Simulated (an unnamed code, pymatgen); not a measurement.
## Powder pattern of TaTiSe2S2

Space group R3m (no. 160), a = 3.4345 Å, c = 40.5806 Å.

```csv
site,atom,x,y,z
3a,Ta,2/3,1/3,0.2503
3a,Se,1/3,2/3,0.0426
3a,Se,1/3,2/3,0.1230
3a,Ti,0,0,0.0828
3a,S,0,0,0.2131
3a,S,1/3,2/3,0.2875
```

A made-up structure: cell and coordinates come from a PBE relaxation of a made-up starting structure.

Q: Which lines appear with neutrons of λ = 2.52 Å between 5° and 90°, and how strong are they (all lines; isotropic B of 0.85 Å² (Ta), 1.3 Å² (Se), 1.6 Å² (Ti) and 2.01 Å² (S))?

| 2θ (°) | d (Å) | I | hkl |
| --- | --- | --- | --- |
| 10.689 | 13.5269 | 18.4 | 003 |
| 21.473 | 6.7634 | 13.4 | 006 |
| 32.454 | 4.5090 | 66.8 | 009 |
| 43.751 | 3.3817 | 37.0 | 0 0 12 |
| 50.271 | 2.9664 | 40.7 | 101 |
| 50.701 | 2.9429 | 91.1 | 012 |
| 52.394 | 2.8542 | 100.0 | 104 |
| 53.638 | 2.7927 | 8.5 | 015 |
| 55.516 | 2.7054 | 25.1 | 0 0 15 |
| 56.866 | 2.6463 | 41.7 | 107 |
| 58.823 | 2.5658 | 2.5 | 018 |
| 63.367 | 2.3990 | 2.6 | 1 0 10 |
| 65.935 | 2.3155 | 71.8 | 0 1 11 |
| 67.958 | 2.2545 | 0.2 | 0 0 18 |
| 71.625 | 2.1533 | 91.7 | 1 0 13 |
| 74.742 | 2.0759 | 1.7 | 0 1 14 |
| 81.390 | 1.9324 | 0.3 | 0 0 21 |
| 81.519 | 1.9299 | 1.8 | 1 0 16 |
| 85.190 | 1.8617 | 37.5 | 0 1 17 |

The strongest lines are 104 at 52.39°, 1 0 13 at 71.62° and 012 at 50.70°. Calculated with pymatgen: kinematic powder neutron diffraction, constant wavelength, bound coherent scattering lengths of natural elements, Lorentz factor 1/(sin² θ cos θ), nuclear scattering alone. In this Laue class inequivalent planes fall at the same angle; a line is named by one strong member, which may differ between radiations.

Intensity goes as |F|² × multiplicity × Lorentz factor, with F = Σ b exp(−B s²) × Σ exp 2πi(hx + ky + lz) over the elements, s = sin θ/λ (b in fm):

| hkl | s (Å⁻¹) | Ta: b·T × phase sum | Se: b·T × phase sum | Ti: b·T × phase sum | S: b·T × phase sum | abs F | m | L | I |
| --- | --- | --- | --- | --- | --- | --- | --- | --- | --- |
| 104 | 0.175 | 6.73 × (-1.48-2.61i) | 7.66 × (-1.63-2.74i) | -3.27 × (-1.46+2.62i) | 2.68 × (-1.19-2.09i) | 56.7 | 6 | 5.7 | 100.0 |
| 0 0 18 | 0.222 | 6.63 × (-3.00-0.10i) | 7.48 × (0.99-0.06i) | -3.18 × (-2.99+0.19i) | 2.58 × (2.90+0.09i) | 4.7 | 2 | 3.9 | 0.2 |
| 0 0 12 | 0.148 | 6.78 × (3.00+0.06i) | 7.75 × (-5.96+0.24i) | -3.32 × (3.00-0.13i) | 2.72 × (-5.66-0.12i) | 51.3 | 2 | 7.8 | 37.0 |

For 104, |F| is 62 % of what all atoms in phase would give; for 0 0 18 it is 5 %.

What the underlying runs cost (TaTiSe2S2), all on 4 threads of Arm Neoverse V2, shared host:

| program | run | level | atoms | k-mesh | cutoff | wall time |
| --- | --- | --- | --- | --- | --- | --- |
| pymatgen | neutron powder pattern | – | – | – | – | 1.2 s |
| unnamed code | cell relaxation | PBE | 6 | 9×9×9 | 420 eV | 91 s |

[Logs are printed without paths, hosts, clocks, repeated set-up lines and the standing remarks that a program may print on its own settings, such as how far it seeks lower states.]

[A formula made up here can match a known compound.]
